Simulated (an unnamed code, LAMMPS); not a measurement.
# Hybrid functionals on liquid HfO2 at 3173 K (129 atoms), part 3 of 4

What does exact exchange change in liquid HfO2 at 3173 K (129 atoms)?

unnamed code; Kohn-Sham DFT, PBE, PAW (set soft_2), plane waves.

The cell: 43 Hf and 86 O. The starting topology of bonds comes from the classical model. Sampling is at Γ alone, for a cell whose shortest periodic width is 12 Å. No spin–orbit coupling is included.

So far. Step 6 (Functional LDA): Forces differ from the reference by 184 meV/Å r.m.s., 13 % of their size; the pressure by -9.7 GPa and the gap by -0.10 eV. Step 7 (Functional PBE0): Forces differ from the reference by 158 meV/Å r.m.s., 11 % of their size; the pressure by -4.6 GPa and the gap by +2.1 eV. It took 2.3 min and 28 cycles; the reference's time can't be set against it, since the two runs asked for unlike analyses.

### Step 8. Functional PBEsol

PBEsol restores the gradient expansion of exchange for slowly varying densities and usually gives shorter bonds in solids than PBE.

This step: Kohn-Sham DFT, PBEsol, PAW (set soft_2), plane waves (unnamed code).

input.yaml

```yaml
crystal:
  lattice:
    - [12.2605, 0.0, 0.0]
    - [0.0, 12.2605, 0.0]
    - [0.0, 0.0, 12.2605]
  atoms:
    [... the 129 atom lines of step 3 ...]
kpoints:
  mp_grid: { grid: [1, 1, 1] }
hamiltonian:
  xc: pbesol
scf:
  occupations: { method: gaussian, width: 0.025 }
output:
  forces: true
  stress: true
  populations: true
  dos:
    method: { smearing: { sigma: 0.08 } }
    de: 0.1
    projected: { site_lists: { Hf: [Hf], O: [O] } }
  eigenvalues: true
```

Started as:

```bash
$ dft run input.yaml --threads 5 --pin off --max-ram 76800MiB --backend cuda --events-out ev --progress --plain --runs-dir out
```

Numbers of over 12 decimals in the logs are rounded to 6 here.

The log of the run:

```text
[...]
GPU FFT provider: cuFFT
GPU libraries: cuBLAS 13.8.2, cuFFT 12.4.0, cuSOLVER 12.3.4
Crystal: 129 atoms, lattice volume = 1842.997 Å³
Basis set: ecut = 420 eV, 36041 PW (Γ), exchange–correlation on 180×180×180 points (8 copies of the dense FFT grid, shifted against one another)
Bands: 981, of which v1, the nominal top of the filled ones, is band 817 counted from 1 (816 counted from 0)
Symmetry: 1 space group operations
[...]
k-points: 1
[...]
GPU buffer pool allocated for 729000 grid points (all kernels)
[...]
SCF iter   1: F=—  HF=-719109.864376 eV  |F-HF|=—  |Δ(HF+E_count)|=         —  Δρ=1.60e-2  dr2=4.39e0  ethr=1.77e-3  ⟨swp⟩=5.0  Hψ=3019  notcnv=0  defer=97
[...]
SCF iter  11: F=—  HF=-719108.944825 eV  |F-HF|=—  |Δ(HF+E_count)|=   9.82e-7  Δρ=6.82e-6  dr2=8.79e-7  ethr=6.63e-11  ⟨swp⟩=2.0  Hψ=1639  notcnv=0  defer=159
SCF iter  12: F=-719108.944825 eV  HF=-719108.944825 eV  |F-HF|=3.14e-8  |Δ(HF+E_count)|=   5.66e-8  Δρ=1.77e-6  dr2=7.85e-8  ethr=6.12e-12  ⟨swp⟩=8.0  Hψ=4541  notcnv=0
SCF 1 converged in 12 iterations: F = -719108.944825 eV  dr2 = 7.85e-8
[...]
SCF converged after 12 iterations
Free energy (F): -719108.944825 eV
[...]
Internal energy: -719108.944825 eV  (E = F + TS)
E sigma→0 (E₀):  -719108.944825 eV
Fermi energy:    12.200553 eV
[...]
Σ components = -719108.944825   (vs F -719108.944825, Δ=0.00e0)
--- Forces (eV/Å), atoms counted from 1 ---
  atom   1  Hf     0.49801514    -1.72535204    -0.32196809
  atom   2  Hf    -0.09065715     0.09383689     1.10470358
  atom   3  Hf    -0.78645559     0.79205107     1.60346477
  atom   4  Hf     0.96591535     0.83609785    -0.35680363
[...]
atom 129  O     -0.67035956    -2.12769937    -0.10902361
  max |Σ_I F_I| component: 6.35e-5 eV/Å
--- Stress (GPa, compression-positive) ---
      -13.973509       0.328746       0.822433
        0.328746     -14.133225      -1.801088
        0.822433      -1.801088     -14.929235
  P = ⅓ Tr σ = -14.3453 GPa (-143.453 kbar)
--- Band table (eV) ---
[...]
--- Löwdin populations: 129 sites ---
  site symbol       q [e]
     0     Hf     24.5215
     1     Hf     24.6566
     2     Hf     24.4508
[...]
128      O      6.6233
  spilling = 0.003005 (of n_electrons = 1634.000000)
```

The job ended after 5.5 s (1 × NVIDIA H100 80GB HBM3 with 5 threads of AMD EPYC 7R13 (Zen 3), shared host; peak memory 1.4 GiB).

That memory is the host's; the program planned up to 6.6 GiB on the GPU.

Forces differ from the reference by 94 meV/Å r.m.s., 6.5 % of their size; the pressure by -5.2 GPa and the gap by -0.049 eV.

### Step 9. Functional B3LYP

B3LYP mixes in a fifth of exact exchange at all ranges, with LYP correlation.

This step: Kohn-Sham DFT, B3LYP, PAW (set soft_2), plane waves (unnamed code).

input.yaml, as its differences from that of step 8:

```diff
@@ -10,3 +10,3 @@
 hamiltonian:
-  xc: pbesol
+  xc: b3lyp
 scf:
```

The log of the run:

```text
[...]
GPU FFT provider: cuFFT
GPU libraries: cuBLAS 13.8.2, cuFFT 12.4.0, cuSOLVER 12.3.4
Crystal: 129 atoms, lattice volume = 1842.997 Å³
Basis set: ecut = 420 eV, 36041 PW (Γ), exchange–correlation on 180×180×180 points (8 copies of the dense FFT grid, shifted against one another)
Bands: 981, of which v1, the nominal top of the filled ones, is band 817 counted from 1 (816 counted from 0)
Symmetry: 1 space group operations
[...]
k-points: 1
[...]
GPU buffer pool allocated for 729000 grid points (all kernels)
[...]
SCF iter   1: F=—  HF=-725762.642298 eV  |F-HF|=—  |Δ(HF+E_count)|=         —  Δρ=1.97e-2  dr2=5.85e0  ethr=1.77e-3  ⟨swp⟩=6.0  Hψ=3987  notcnv=0
[...]
SCF iter   6: F=—  HF=-725761.327516 eV  |F-HF|=—  |Δ(HF+E_count)|=   6.09e-4  Δρ=2.68e-4  dr2=9.32e-4  ethr=3.15e-7  ⟨swp⟩=6.0  Hψ=2140  notcnv=0  defer=7
SCF iter   7: F=-725761.327754 eV  HF=-725761.327703 eV  |F-HF|=5.09e-5  |Δ(HF+E_count)|=   1.87e-4  Δρ=1.22e-4  dr2=1.39e-4  ethr=5.70e-8  ⟨swp⟩=6.0  Hψ=2043  notcnv=0  defer=6
SCF 1 stopped early in 7 iterations: F = -725761.327754 eV  dr2 = 1.39e-4
[...]
GPU FFT provider: cuFFT
GPU libraries: cuBLAS 13.8.2, cuFFT 12.4.0, cuSOLVER 12.3.4
[...]
GPU buffer pool allocated for 729000 grid points (all kernels)
[...]
Frozen-core exchange: fock
SCF iter   1: F=—  HF=-725709.508173 eV  |F-HF|=—  |Δ(HF+E_count)|=         —  Δρ=1.06e-2  dr2=3.32e0  ethr=8.48e-8  ⟨swp⟩=8.0  Hψ=6528  notcnv=0  reapply=1
[...]
SCF iter   8: F=—  HF=-725708.036696 eV  |F-HF|=—  |Δ(HF+E_count)|=   1.43e-3  Δρ=1.24e-4  dr2=2.62e-4  ethr=8.48e-8  ⟨swp⟩=5.0  Hψ=2299  notcnv=0
SCF iter   9: F=-725708.036646 eV  HF=-725708.036678 eV  |F-HF|=3.23e-5  |Δ(HF+E_count)|=   1.86e-5  Δρ=6.28e-5  dr2=1.39e-4  ethr=1.05e-8  ⟨swp⟩=4.0  Hψ=2295  notcnv=0
SCF 2 stopped early in 9 iterations: F = -725708.036646 eV  dr2 = 1.39e-4
[...]
hybrid outer 1: dexx = +6.322e-1 eV, tail = 1.07e-2 eV
GPU FFT provider: cuFFT
GPU libraries: cuBLAS 13.8.2, cuFFT 12.4.0, cuSOLVER 12.3.4
GPU buffer pool allocated for 729000 grid points (all kernels)
[...]
Frozen-core exchange: fock
SCF iter   1: F=—  HF=-725708.013005 eV  |F-HF|=—  |Δ(HF+E_count)|=         —  Δρ=1.19e-4  dr2=2.91e-4  ethr=3.28e-6  ⟨swp⟩=11.0  Hψ=2095  notcnv=0
[...]
SCF iter   7: F=—  HF=-725708.013060 eV  |F-HF|=—  |Δ(HF+E_count)|=   1.10e-7  Δρ=1.61e-6  dr2=5.45e-8  ethr=2.25e-11  ⟨swp⟩=6.0  Hψ=2187  notcnv=0  defer=14
SCF iter   8: F=-725708.013060 eV  HF=-725708.013060 eV  |F-HF|=2.33e-9  |Δ(HF+E_count)|=   1.39e-8  Δρ=6.68e-7  dr2=1.01e-8  ethr=1.21e-11 (applied; sched 2.53e-12)  ⟨swp⟩=4.0  Hψ=1834  notcnv=0  defer=8
SCF 3 converged in 8 iterations: F = -725708.013060 eV  dr2 = 1.01e-8
[...]
GPU FFT provider: cuFFT
GPU libraries: cuBLAS 13.8.2, cuFFT 12.4.0, cuSOLVER 12.3.4
GPU buffer pool allocated for 729000 grid points (all kernels)
[...]
Frozen-core exchange: fock
SCF iter   1: F=—  HF=-725708.013055 eV  |F-HF|=—  |Δ(HF+E_count)|=         —  Δρ=1.81e-6  dr2=6.59e-8  ethr=2.50e-10  ⟨swp⟩=20.0  Hψ=3863  notcnv=7  reapply=1
[...]
SCF iter   2: F=-725708.013055 eV  HF=-725708.013055 eV  |F-HF|=5.36e-9  |Δ(HF+E_count)|=   1.26e-8  Δρ=6.06e-7  dr2=8.26e-9  ethr=2.42e-11 (applied; sched 3.21e-12)  ⟨swp⟩=3.0  Hψ=1986  notcnv=0
SCF 4 converged in 2 iterations: F = -725708.013055 eV  dr2 = 8.26e-9
[...]
Free energy (F): -725708.013055 eV
Frozen-core exchange: fock
[...]
Internal energy: -725708.013055 eV  (E = F + TS)
E sigma→0 (E₀):  -725708.013055 eV
Fermi energy:    12.273981 eV
[...]
Σ components = -725708.013055   (vs F -725708.013055, Δ=1.16e-10)
--- Forces (eV/Å), atoms counted from 1 ---
  atom   1  Hf     0.51310159    -1.83427681    -0.33784277
  atom   2  Hf    -0.11350246     0.11009346     0.99443038
  atom   3  Hf    -0.89922748     0.88936879     1.76424402
  atom   4  Hf     1.07353764     0.91662492    -0.56281185
[...]
atom 129  O     -0.72786611    -2.41124889    -0.19109014
  max |Σ_I F_I| component: 9.85e-5 eV/Å
--- Stress (GPa, compression-positive) ---
       -9.517851       0.397496       0.964336
        0.397496      -9.471332      -1.990664
        0.964336      -1.990664     -10.442781
  P = ⅓ Tr σ = -9.8107 GPa (-98.107 kbar)
--- Band table (eV) ---
[...]
--- Löwdin populations: 129 sites ---
  site symbol       q [e]
     0     Hf     24.3419
     1     Hf     24.4826
     2     Hf     24.2651
[...]
128      O      6.7103
  spilling = 0.003053 (of n_electrons = 1634.000000)
```

Elapsed: 2.3 min, on 1 × NVIDIA H100 80GB HBM3 with 5 threads; peak memory 9 GiB; 9 min of CPU time.

That memory is the host's; the program planned up to 9.2 GiB on the GPU.

Forces differ from the reference by 129 meV/Å r.m.s., 8.8 % of their size; the pressure by -0.62 GPa and the gap by +1.7 eV. It took 2.3 min and 26 cycles; the reference's time can't be set against it, since the two runs asked for unlike analyses.

### Step 10. A run with a doubtful setting

The input is spoilt on purpose; the run shows how that looks.

This step: Kohn-Sham DFT, PBE, PAW (set soft_2), plane waves (unnamed code).

input.yaml, the sections that differ from step 9:

```yaml
hamiltonian:
  xc: pbe
scf:
  occupations: { method: fermi_dirac, width: 0.3 }
  n_extra_bands: 0
  max_iter: 75
output:
  forces: true
# crystal, kpoints: as in step 9
```

The log of the run:

```text
Error: inconsistent input (scf.n_extra_bands, scf.occupations.method): n_bands = 817 leaves no empty band above the 817 bands per channel that the deck's 1634 electrons occupy, and the occupations search for the Fermi level (a smearing at a finite width, or tetrahedra): [...]
```

The job ended after 0.07 s (5 threads; peak memory 0.091 GiB).

The run ended with an error.

The program's message: “Error: inconsistent input (scf.n_extra_bands, scf.occupations.method): n_bands = 817 leaves no empty band above the 817 bands per channel that the deck's 1634 electrons occupy, and the occupations sea …”

The fault in the input: too few bands (scf.n_extra_bands = 0, scf.occupations.method = "fermi_dirac" and scf.occupations.width = 0.3). The fix is to take out scf.n_extra_bands.

### Step 11. Changed: accuracy = "medium" and hamiltonian.xc = "lda"

LDA has no gradient correction and tends to overbind. Changed here: accuracy = "medium" and hamiltonian.xc = "lda".

This step: Kohn-Sham DFT, LDA, PAW (set soft_2), plane waves (unnamed code).

input.yaml, the sections that differ from step 10:

```yaml
hamiltonian:
  xc: lda
scf:
  occupations: { method: gaussian, width: 0.025 }
output:
  forces: true
  stress: true
  populations: intrinsic
  dos:
    method: { smearing: { sigma: 0.15 } }
    de: 0.1
    projected: { site_lists: { Hf: [Hf], O: [O] } }
  eigenvalues: true
accuracy: medium
# crystal, kpoints: as in step 10
```

The log of the run:

```text
[...]
GPU FFT provider: cuFFT
GPU libraries: cuBLAS 13.8.2, cuFFT 12.4.0, cuSOLVER 12.3.4
Crystal: 129 atoms, lattice volume = 1842.997 Å³
Basis set: ecut = 420 eV, 36041 PW (Γ)
Bands: 981, of which v1, the nominal top of the filled ones, is band 817 counted from 1 (816 counted from 0)
Symmetry: 1 space group operations
[...]
k-points: 1
[...]
GPU buffer pool allocated for 729000 grid points (all kernels)
[...]
SCF iter   1: F=—  HF=-713419.798616 eV  |F-HF|=—  |Δ(HF+E_count)|=         —  Δρ=1.88e-2  dr2=6.70e0  ethr=1.77e-3  ⟨swp⟩=5.0  Hψ=3031  notcnv=0  defer=95
[...]
SCF iter  11: F=—  HF=-713418.342288 eV  |F-HF|=—  |Δ(HF+E_count)|=   2.77e-7  Δρ=7.52e-6  dr2=1.01e-6  ethr=5.53e-11  ⟨swp⟩=2.0  Hψ=1639  notcnv=0  defer=159
SCF iter  12: F=-713418.342287 eV  HF=-713418.342287 eV  |F-HF|=4.89e-8  |Δ(HF+E_count)|=   1.67e-7  Δρ=2.02e-6  dr2=7.98e-8  ethr=6.12e-12  ⟨swp⟩=8.0  Hψ=4410  notcnv=0
SCF 1 converged in 12 iterations: F = -713418.342287 eV  dr2 = 7.98e-8
[...]
SCF converged after 12 iterations
Free energy (F): -713418.342287 eV
[...]
Internal energy: -713418.342287 eV  (E = F + TS)
E sigma→0 (E₀):  -713418.342287 eV
Fermi energy:    11.901986 eV
[...]
Σ components = -713418.342287   (vs F -713418.342287, Δ=0.00e0)
--- Forces (eV/Å), atoms counted from 1 ---
  atom   1  Hf     0.47181191    -1.70351711    -0.32379036
  atom   2  Hf    -0.00349948     0.05940371     1.19769887
  atom   3  Hf    -0.80830462     0.74991940     1.48213110
  atom   4  Hf     0.83519357     0.84515208    -0.33263813
[...]
atom 129  O     -0.78086992    -2.17024203     0.03349964
  max |Σ_I F_I| component: 3.06e-5 eV/Å
--- Stress (GPa, compression-positive) ---
      -18.488921       0.372535       0.804193
        0.372535     -18.725770      -1.827050
        0.804193      -1.827050     -19.383365
  P = ⅓ Tr σ = -18.8660 GPa (-188.660 kbar)
--- Band table (eV) ---
[...]
--- intrinsic populations: 129 sites ---
  site symbol       q [e]
     0     Hf     24.5580
     1     Hf     24.6918
     2     Hf     24.4878
[...]
128      O      6.6636
  spilling = 0.000000 (of n_electrons = 1634.000000)
```

Elapsed: 6.2 s, on 1 × NVIDIA H100 80GB HBM3 with 5 threads; peak memory 1.4 GiB.

That memory is the host's; the program planned up to 6.6 GiB on the GPU.

Forces differ from the reference by 184 meV/Å r.m.s., 13 % of their size; the pressure by -9.7 GPa and the gap by -0.10 eV.

### Step 12. The ladder side by side

Differences are against the plane-wave reference (Kohn-Sham DFT, PBE, PAW (set soft_2), plane waves), whose r.m.s. force component is 1.46 eV/Å. Times are for 1 × NVIDIA H100 80GB HBM3 with 5 threads of AMD EPYC 7R13 (Zen 3), shared host. The reference's time includes grids, which some other runs skip.

| run | Δ force, r.m.s. (meV/Å) | share of r.m.s. force (%) | Δ pressure (GPa) | Δ gap (eV) | cycles | time | host memory (GiB) | planned on the GPU (GiB) |
| --- | --- | --- | --- | --- | --- | --- | --- | --- |
| reference | - | - | - | - | 12 | 6.1 s | 1.4 | 6.6 |
| functional HSE06 | 159 | 10.9 | -4.59 | 1.33 | 29 | 2.4 min | 9.1 | 9.2 |
| functional r2SCAN (500 eV) | 104 | 7.07 | -4.64 | 0.359 | 12 | 7.1 s | 1.6 | 7.7 |
| functional LDA | 184 | 12.6 | -9.68 | -0.102 | 12 | 4.9 s | 1.4 | 6.6 |
| functional PBE0 | 158 | 10.8 | -4.59 | 2.08 | 28 | 2.3 min | 9.0 | 9.2 |
| functional PBEsol | 94.4 | 6.45 | -5.16 | -0.049 | 12 | 5.5 s | 1.4 | 6.6 |
| functional B3LYP | 129 | 8.80 | -0.625 | 1.66 | 26 | 2.3 min | 9.0 | 9.2 |
| accuracy = "medium" and hamiltonian.xc = "lda" | 184 | 12.6 | -9.68 | -0.102 | 12 | 6.2 s | 1.4 | 6.6 |

### Step 13. The reference in detail

With the settings judged, the reference run is read for its physics.

Neighbours are counted within 2.82 Å (O-Hf).

Length of the force by element and coordination:

```
element  coordination  atoms  mean length of the force (eV/Å)  spread  least  most
     Hf           all     43                             2.62    1.29  0.419  7.06
     Hf             5     11                             2.83   0.983   1.52  4.52
     Hf             6     27                             2.67    1.35  0.419  7.06
     Hf             7      5                             1.88    1.25  0.760  4.23
      O           all     86                             2.11   0.981  0.280  5.19
      O             2     17                             2.33    1.11  0.785  4.40
      O             3     59                             2.07   0.957  0.280  5.19
      O             4      9                             1.97   0.847  0.609  3.79
      O             5      1                             1.59       0   1.59  1.59
```

Löwdin charges by element and coordination (they lack the spilled electrons, 0.037 e an atom on average):

```
element  coordination  atoms  mean charge (e)  spread   least    most
     Hf           all     43             1.46  0.0644    1.31    1.58
     Hf             5     11             1.48  0.0716    1.31    1.56
     Hf             6     27             1.45  0.0604    1.33    1.58
     Hf             7      5             1.47  0.0582    1.38    1.53
      O           all     86           -0.676  0.0425  -0.776  -0.587
      O             2     17           -0.675  0.0424  -0.761  -0.598
      O             3     59           -0.675  0.0441  -0.776  -0.587
      O             4      9           -0.687  0.0263  -0.743  -0.636
      O             5      1           -0.731       0  -0.731  -0.731
```

States in the cell by windows of 1 eV, zero at the Fermi level; the larger projections on atomic orbitals stand beside the total:

```
from (eV)  to (eV)  total   O p  Hf d   O s   Hf f
      -18      -17   56.3   0.2   5.1  47.8    0.4
      -17      -16   21.5   0.1   1.8  18.5    0.2
      -16      -15    0.0   0.0   0.0   0.0    0.0
      -15      -14    2.1   0.0   0.0   0.0    2.1
      -14      -13  274.3   0.5   0.1   0.4  273.3
      -13      -12  247.2   0.8   0.1   0.4  245.8
      -12      -11   78.4   0.3   0.0   0.1   77.8
      -11       -8    0.0   0.0   0.0   0.0    0.0
       -8       -7    4.2   3.0   0.9   0.0    0.0
       -7       -6   58.9  41.5  12.7   0.5    0.2
       -6       -5  102.6  75.4  22.0   0.8    0.3
       -5       -4  105.3  83.3  16.8   1.0    0.3
       -4       -3  108.6  92.1  12.0   0.9    0.3
       -3       -2   93.7  83.9   6.8   0.7    0.2
       -2       -1   39.0  35.4   2.5   0.3    0.1
       -1        0    3.7   3.4   0.2   0.0    0.0
        0        1    2.1   0.3   1.2   0.1    0.0
        1        2   36.7   4.4  28.2   0.8    0.0
        2        3   79.6   9.5  62.3   1.7    0.0
        3        4   91.0  12.8  67.1   2.8    0.0
        4        5   89.0  14.3  59.9   4.0    0.0
```

The curve was stored every 0.100 eV, coarse against its broadening of 0.08 eV, so these counts are rough.

Between -26 and -18 eV lie 94 more states.

The stored curve holds about 1290 of the 1634 electrons; the rest, give or take the few that broadening carries across the Fermi level, lie in deeper levels below its range.

The levels nearest the highest filled one (over half full), pooled over k-points and spins:

```csv
level less the highest filled one (eV),occupation
-0.614,2
-0.593,2
-0.538,2
-0.465,2
-0.179,2
0,2
1.61,0
1.87,0
2.03,0
2.05,0
2.13,0
2.23,0
```

Valence density in the bc plane at fractional x = 0.269, with atoms of Hf and O within 0.2 Å of it. It is the smooth field of the valence electrons, not physical close to the nuclei.

Ten steps, logarithmic in the rise over the least value, from '0' (0 e/Å³) to '9' (29 e/Å³), each cell a mean:
```
67631110000000158986211222221112334
99851000000000025663100000000000126
78741000000000001111000000000000015
33310000000000000000000000000000001
10000000000000001100000000001000011
00000011000000122210000000245421111
00000234310000123311000001489852000
00001366521000011110012212589852000
00001345420000000000122221245521000
00002332100000000001232210012221000
00136774100000000013677410013564200
00148996200000000015899620014664200
11136764100000000013687420012332100
34322221000000001222232111000000001
56531000000000013564210111000000012
45420000000000013565311100000000012
22110000011100001333233210111100112
52100000122210000001245421244311467
74100000111100000000134322355423699
63111124553100001100011111233212578
21111257985200001100000000111101233
00001147885211101100000011111112321
10011123442111113432001124542135652
21112211111111147875212234542235653
```
Columns run along b (12.3 Å), rows up along c (12.3 Å). Atoms in or near the plane, at fractional coordinates: Hf at (0.61, 0.51), Hf at (0.50, 0.98), Hf at (0.81, 0.70), Hf at (0.15, 0.52), Hf at (0.03, 0.92), Hf at (0.97, 0.21), O at (0.92, 0.03), O at (0.20, 0.67), O at (0.04, 0.38), O at (0.85, 0.53), O at (0.52, 0.36).

(Part 3 of 4 ends here.)

[Logs are printed without paths, hosts, clocks, repeated set-up lines and the standing remarks that a program may print on its own settings, such as how far it seeks lower states.]

[Hosts, paths, dates, database ids (printed as entryN), source tags and the programs' standing remarks are cut or masked in the printed files.]
